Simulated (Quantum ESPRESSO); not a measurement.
# Pt(100) under a row of overlayers, part 4 of 11

Wanted: work-function changes of Pt(100) along a row of adsorbates.

Quantum ESPRESSO 7.5; plane-wave DFT, PBE, GBRV ultrasoft pseudopotentials.

So far. Step 5 (Projections on atomic orbitals, clean face): The atomic orbitals miss 0.1 % of the occupied states; for empty states the projections can miss much more. Step 6 (Relaxing the ions, Ge overlayer): The relaxation lowers the energy by 43 meV an atom. On the free atoms the largest force ends at 0.016 eV/Å.

## (7) Self-consistent run, Ge overlayer, with startingpot = atomic

File Ge.esm.try.in:

```
&control
  prefix = 'Ge.esm'
  outdir = './out'
  pseudo_dir = './pseudo'
  calculation = 'scf'
  tprnfor = .true.
/
&system
  ibrav = 0
  nat = 6
  ntyp = 2
  ecutwfc = 40
  ecutrho = 200
  occupations = 'smearing'
  smearing = 'mv'
  degauss = 0.02
  assume_isolated = 'esm'
  esm_bc = 'bc1'
/
&electrons
  conv_thr = 1e-07
  mixing_beta = 0.4
  electron_maxstep = 120
  mixing_mode = 'local-TF'
/
ATOMIC_SPECIES
  Pt  195.0840  pt_pbe_v1.4.uspp.F.UPF
  Ge  72.6300  ge_pbe_v1.4.uspp.F.UPF
CELL_PARAMETERS angstrom
  2.77185858225127 0.00000000000000 0.00000000000000
  0.00000000000000 2.77185858225127 0.00000000000000
  0.00000000000000 0.00000000000000 26.84000000000000
ATOMIC_POSITIONS crystal
  Pt  0.000000000000 0.000000000000 -0.184195407750
  Pt  0.500000000000 0.500000000000 -0.111170072450
  Pt  0.000000000000 0.000000000000 -0.038144737150
  Pt  0.500000000000 0.500000000000 0.037409475250
  Pt  0.000000000000 0.000000000000 0.115773041850
  Ge  0.500000000000 0.500000000000 0.184195407750
K_POINTS automatic
  10 10 1 0 0 0
```

Command:

```bash
OMP_NUM_THREADS=1 mpirun -n 4 pw.x -nk 4 -in Ge.esm.try.in > Ge.esm.try.out
```

The program printed:

```text
[banner, memory and clock lines left out]
Program PWSCF v.7.5 starts

          URL

     Message from routine setup:
     using ibrav=0 with symmetry is DISCOURAGED, use correct ibrav instead

     G-vector sticks info

     bravais-lattice index     =            0
     lattice parameter (alat)  =       5.2381  a.u.
     unit-cell volume          =    1391.6219 (a.u.)^3
     number of atoms/cell      =            6
     number of atomic types    =            2
     number of electrons       =        94.00
     number of Kohn-Sham states=           56
     kinetic-energy cutoff     =      40.0000  Ry
     charge density cutoff     =     200.0000  Ry
     scf convergence threshold =      1.0E-07
     mixing beta               =       0.4000
     number of iterations used =            8  local-TF  mixing
     Exchange-correlation=  SLA  PW   PBX  PBC
                           (   1   4   3   4   0   0   0)

     Effective Screening Medium Method
     Boundary Conditions: Vacuum-Slab-Vacuum
     total charge in unit cell        =   0.0000
     grid points for fit at edges     =        4

     celldm(1)=   5.238054  celldm(2)=   0.000000  celldm(3)=   0.000000
     celldm(4)=   0.000000  celldm(5)=   0.000000  celldm(6)=   0.000000

     crystal axes: (cart. coord. in units of alat)
               a(1) = (   1.000000   0.000000   0.000000 )
               a(2) = (   0.000000   1.000000   0.000000 )
               a(3) = (   0.000000   0.000000   9.683034 )

     reciprocal axes: (cart. coord. in units 2 pi/alat)
               b(1) = (  1.000000  0.000000  0.000000 )
               b(2) = (  0.000000  1.000000  0.000000 )
               b(3) = (  0.000000  0.000000  0.103273 )

     PseudoPot. # 1 for Pt read from file:
     ./pseudo/pt_pbe_v1.4.uspp.F.UPF
     Pseudo is Ultrasoft + core correction, Zval = 16.0
     Generated by new atomic code, or converted to UPF format
     Using radial grid of  985 points,  6 beta functions with:
                l(1) =   0
                l(2) =   0
                l(3) =   1
                l(4) =   1
                l(5) =   2
                l(6) =   2
     Q(r) pseudized with  8 coefficients,  rinner =    1.300   1.300   1.300
                                                       1.300   1.300

     PseudoPot. # 2 for Ge read from file:
     ./pseudo/ge_pbe_v1.4.uspp.F.UPF
     Pseudo is Ultrasoft + core correction, Zval = 14.0
     Generated by new atomic code, or converted to UPF format
     Using radial grid of  873 points,  6 beta functions with:
                l(1) =   0
                l(2) =   0
                l(3) =   1
                l(4) =   1
                l(5) =   2
                l(6) =   2
     Q(r) pseudized with  8 coefficients,  rinner =    1.400   1.400   1.400
                                                       1.400   1.400

[...]
estimated scf accuracy    <       0.00397733 Ry

     iteration #112     ecut=    40.00 Ry     beta= 0.40
     Davidson diagonalization with overlap
     ethr =  9.19E-07,  avg # of iterations =  3.1

     negative rho (up, down):  9.017E-01 0.000E+00

     total energy              =   -1267.05852565 Ry
     estimated scf accuracy    <       0.00137403 Ry

     iteration #113     ecut=    40.00 Ry     beta= 0.40
     Davidson diagonalization with overlap
     c_bands:  1 eigenvalues not converged
     ethr =  9.19E-07,  avg # of iterations =  9.1

     negative rho (up, down):  9.017E-01 0.000E+00

     total energy              =   -1267.05838901 Ry
     estimated scf accuracy    <       0.00088593 Ry

     iteration #114     ecut=    40.00 Ry     beta= 0.40
     Davidson diagonalization with overlap
     ethr =  9.19E-07,  avg # of iterations =  2.8

     negative rho (up, down):  9.018E-01 0.000E+00

     total energy              =   -1267.05809723 Ry
     estimated scf accuracy    <       0.00031833 Ry

     iteration #115     ecut=    40.00 Ry     beta= 0.40
     Davidson diagonalization with overlap
     ethr =  3.39E-07,  avg # of iterations =  1.9

     negative rho (up, down):  9.018E-01 0.000E+00

     total energy              =   -1267.05804477 Ry
     estimated scf accuracy    <       0.00001366 Ry

     iteration #116     ecut=    40.00 Ry     beta= 0.40
     Davidson diagonalization with overlap
     ethr =  1.45E-08,  avg # of iterations =  7.4

     negative rho (up, down):  9.018E-01 0.000E+00

     total energy              =   -1267.05806302 Ry
     estimated scf accuracy    <       0.00000422 Ry

     iteration #117     ecut=    40.00 Ry     beta= 0.40
     Davidson diagonalization with overlap
     ethr =  4.49E-09,  avg # of iterations =  3.6

     negative rho (up, down):  9.018E-01 0.000E+00

     total energy              =   -1267.05807405 Ry
     estimated scf accuracy    <       0.00000889 Ry

     iteration #118     ecut=    40.00 Ry     beta= 0.40
     Davidson diagonalization with overlap
     ethr =  4.49E-09,  avg # of iterations =  1.0

     negative rho (up, down):  9.018E-01 0.000E+00

     total energy              =   -1267.05804395 Ry
     estimated scf accuracy    <       0.00001135 Ry

     iteration #119     ecut=    40.00 Ry     beta= 0.40
     Davidson diagonalization with overlap
     ethr =  4.49E-09,  avg # of iterations =  1.0

     negative rho (up, down):  9.018E-01 0.000E+00

     total energy              =   -1267.05810198 Ry
     estimated scf accuracy    <       0.00000640 Ry

     iteration #120     ecut=    40.00 Ry     beta= 0.40
     Davidson diagonalization with overlap
     ethr =  4.49E-09,  avg # of iterations =  1.0

     negative rho (up, down):  9.018E-01 0.000E+00

     total energy              =   -1267.05810032 Ry
     estimated scf accuracy    <       0.00000559 Ry

     End of self-consistent calculation

     convergence NOT achieved after 120 iterations: stopping

     XML data file, charge density

                                        0.00s GPU  (    6719 calls)

Note: The following floating-point exceptions are signalling: IEEE_DIVIDE_BY_ZERO IEEE_UNDERFLOW_FLAG
Note: The following floating-point exceptions are signalling: IEEE_DIVIDE_BY_ZERO IEEE_UNDERFLOW_FLAG
Note: The following floating-point exceptions are signalling: IEEE_DIVIDE_BY_ZERO IEEE_UNDERFLOW_FLAG
Note: The following floating-point exceptions are signalling: IEEE_DIVIDE_BY_ZERO IEEE_UNDERFLOW_FLAG
```

The job ended after 16 min (4 MPI ranks of Arm Neoverse V1, shared host; peak memory 0.66 GiB).

The run ended without convergence. The estimated SCF accuracy went from 2.98e+03 Ry in the first cycle kept to 4.22e-06 Ry at best and 5.59e-06 Ry in the last.

From atomic densities this run did not converge under open boundaries; a start from the density of a periodic run is one way round.

## (8) Ground state, Ge overlayer

A plain periodic run, loosely converged, makes a sound starting density. Its levels are not used.

Ge.esm.pre.in, as its differences from the input of step 7:

```diff
@@ -1,3 +1,3 @@
 &control
-  prefix = 'Ge.esm'
+  prefix = 'Ge.esm.pre'
   outdir = './out'
@@ -16,7 +16,5 @@
   degauss = 0.02
-  assume_isolated = 'esm'
-  esm_bc = 'bc1'
 /
 &electrons
-  conv_thr = 1e-07
+  conv_thr = 1e-05
   mixing_beta = 0.4
```

Command:

```bash
OMP_NUM_THREADS=1 mpirun -n 4 pw.x -nk 4 -in Ge.esm.pre.in > Ge.esm.pre.out
```

The program printed:

```text
[banner, memory and clock lines left out]
Program PWSCF v.7.5 starts
[citation notice left out]

[...]
Message from routine setup:
[...]
bravais-lattice index     =            0
     lattice parameter (alat)  =       5.2381  a.u.
     unit-cell volume          =    1391.6219 (a.u.)^3
     number of atoms/cell      =            6
     number of atomic types    =            2
     number of electrons       =        94.00
     number of Kohn-Sham states=           56
     kinetic-energy cutoff     =      40.0000  Ry
     charge density cutoff     =     200.0000  Ry
     scf convergence threshold =      1.0E-05
     mixing beta               =       0.4000
     number of iterations used =            8  local-TF  mixing
     Exchange-correlation=  SLA  PW   PBX  PBC
                           (   1   4   3   4   0   0   0)

[...]
PseudoPot. # 1 for Pt read from file:
     ./pseudo/pt_pbe_v1.4.uspp.F.UPF
     Pseudo is Ultrasoft + core correction, Zval = 16.0
     Generated by new atomic code, or converted to UPF format
     Using radial grid of  985 points,  6 beta functions with:
                l(1) =   0
                l(2) =   0
                l(3) =   1
                l(4) =   1
                l(5) =   2
                l(6) =   2
     Q(r) pseudized with  8 coefficients,  rinner =    1.300   1.300   1.300
                                                       1.300   1.300

     PseudoPot. # 2 for Ge read from file:
     ./pseudo/ge_pbe_v1.4.uspp.F.UPF
     Pseudo is Ultrasoft + core correction, Zval = 14.0
     Generated by new atomic code, or converted to UPF format
     Using radial grid of  873 points,  6 beta functions with:
                l(1) =   0
                l(2) =   0
                l(3) =   1
                l(4) =   1
                l(5) =   2
                l(6) =   2
     Q(r) pseudized with  8 coefficients,  rinner =    1.400   1.400   1.400
                                                       1.400   1.400

     atomic species   valence    mass     pseudopotential
     Pt               16.00   195.08400     Pt( 1.00)
     Ge               14.00    72.63000     Ge( 1.00)

      8 Sym. Ops. (no inversion) found

[...]
number of k points=    21  Marzari-Vanderbilt smearing, width (Ry)=  0.0200
[...]
Dense  grid:    66601 G-vectors     FFT dimensions: (  24,  24, 240)

     Smooth grid:    47617 G-vectors     FFT dimensions: (  24,  24, 216)

     Initial potential from superposition of free atoms

     starting charge      91.4991, renormalised to      94.0000

     negative rho (up, down):  9.645E-01 0.000E+00
     Starting wfcs are   69 randomized atomic wfcs

     per-process dynamical memory:    79.6 Mb

     Self-consistent Calculation

     iteration #  1     ecut=    40.00 Ry     beta= 0.40
     Davidson diagonalization with overlap
     ethr =  1.00E-02,  avg # of iterations =  7.6

     negative rho (up, down):  9.901E-01 0.000E+00

     total energy              =   -1270.62882862 Ry
     estimated scf accuracy    <     591.86276532 Ry

     iteration #  2     ecut=    40.00 Ry     beta= 0.40
[...]
negative rho (up, down):  1.005E+00 0.000E+00

[...]
total energy              =   -1263.76283920 Ry
     estimated scf accuracy    <     224.31205723 Ry

     iteration #  3     ecut=    40.00 Ry     beta= 0.40
[...]
negative rho (up, down):  1.008E+00 0.000E+00

[...]
total energy              =   -1267.80011891 Ry
     estimated scf accuracy    <      17.21587698 Ry

     iteration #  4     ecut=    40.00 Ry     beta= 0.40
[...]
negative rho (up, down):  1.009E+00 0.000E+00

[...]
total energy              =   -1266.82395171 Ry
     estimated scf accuracy    <       7.29419706 Ry

     iteration #  5     ecut=    40.00 Ry     beta= 0.40
[...]
negative rho (up, down):  9.986E-01 0.000E+00

[...]
total energy              =   -1267.10898491 Ry
     estimated scf accuracy    <       1.80688703 Ry

     iteration #  6     ecut=    40.00 Ry     beta= 0.40
[...]
negative rho (up, down):  9.576E-01 0.000E+00

[...]
total energy              =   -1267.04207172 Ry
     estimated scf accuracy    <       0.99788989 Ry

[...]
iteration # 20     ecut=    40.00 Ry     beta= 0.40
[...]
negative rho (up, down):  9.038E-01 0.000E+00

[...]
total energy              =   -1267.05819226 Ry
     estimated scf accuracy    <       0.00009905 Ry

     iteration # 21     ecut=    40.00 Ry     beta= 0.40
[...]
negative rho (up, down):  9.036E-01 0.000E+00

[...]
total energy              =   -1267.05820726 Ry
     estimated scf accuracy    <       0.00006774 Ry

     iteration # 22     ecut=    40.00 Ry     beta= 0.40
[...]
negative rho (up, down):  9.019E-01 0.000E+00

[...]
total energy              =   -1267.05818178 Ry
     estimated scf accuracy    <       0.00002858 Ry

     iteration # 23     ecut=    40.00 Ry     beta= 0.40
[...]
negative rho (up, down):  9.018E-01 0.000E+00

[...]
End of self-consistent calculation

          k = 0.0000 0.0000 0.0000 (  6007 PWs)   bands (ev):

   -46.5927 -46.5705 -46.3931 -46.3931 -46.3587 -46.3514 -46.3514 -46.2444
   -46.2444 -46.0886 -46.0257 -46.0257 -45.7055 -45.7055 -45.6344 -18.3731
   -18.2229 -18.1709 -18.1558 -18.1558  -5.7865  -3.1623  -1.8042  -0.6387
    -0.3587   0.0230   0.0839   0.5417   1.1390   1.8881   2.4355   2.9848
     2.9848   3.3792   3.5819   3.5819   3.7990   4.1929   4.4627   4.4627
     4.5235   5.0030   5.2774   5.5756   5.6144   5.6144   5.6622   6.1435
     6.4477   6.5538   6.5538   7.7600  10.5176  11.1503  11.8639  12.7033

          k = 0.0000 0.1000 0.0000 (  5981 PWs)   bands (ev):

   -46.5866 -46.5685 -46.4193 -46.3987 -46.3909 -46.3474 -46.3355 -46.2702
   -46.2437 -46.0866 -46.0479 -46.0245 -45.7287 -45.7039 -45.6323 -18.3615
   -18.2170 -18.1761 -18.1624 -18.1553  -5.5917  -2.9110  -1.5944  -0.4388
    -0.1684   0.2031   0.2656   0.7009   1.2680   1.9702   2.5396   2.8770
     3.0467   3.0997   3.2163   3.5788   3.7777   4.1086   4.2815   4.5412
     4.7254   4.9006   5.0245   5.1547   5.2470   5.7417   5.8574   5.9832
     6.3065   6.6257   6.9198   8.8195  10.6846  11.2940  11.5885  12.1081

[...]
the Fermi energy is     6.3760 ev

!    total energy              =   -1267.05818251 Ry
     estimated scf accuracy    <       0.00000142 Ry
     smearing contrib. (-TS)   =      -0.00232962 Ry
     internal energy E=F+TS    =   -1267.05585289 Ry

     The total energy is F=E-TS. E is the sum of the following terms:
     one-electron contribution =  -11071.59212420 Ry
     hartree contribution      =    5573.56061102 Ry
     xc contribution           =    -342.79207875 Ry
     ewald contribution        =    4573.76773903 Ry

     convergence has been achieved in  23 iterations

     negative rho (up, down):  9.018E-01 0.000E+00

     Forces acting on atoms (cartesian axes, Ry/au):

     atom    1 type  1   force =     0.00000000    0.00000000   -0.00161294
     atom    2 type  1   force =     0.00000000    0.00000000   -0.01139807
     atom    3 type  1   force =     0.00000000    0.00000000    0.01355724
     atom    4 type  1   force =     0.00000000    0.00000000   -0.00068479
     atom    5 type  1   force =     0.00000000    0.00000000    0.00006203
     atom    6 type  2   force =     0.00000000    0.00000000    0.00007655

     Total force =     0.017799     Total SCF correction =     0.007520
     SCF correction compared to forces is large: reduce conv_thr to get better values

[...]
```

It took 1.8 min on 4 MPI ranks; peak memory 0.67 GiB.

This step gave:

- Fermi energy: 6.376 eV

(Part 4 of 11 ends here.)

[Logs are printed without paths, hosts, clocks, repeated set-up lines and the standing remarks that a program may print on its own settings, such as how far it seeks lower states.]

[Hosts, paths, dates, database ids (printed as entryN), source tags and the programs' standing remarks are cut or masked in the printed files.]

[Maps of the electrostatic potential energy from the unnamed code leave out the sawtooth potential of an applied field or a dipole correction, so their vacuum need not be flat; planar profiles and work functions include it.]
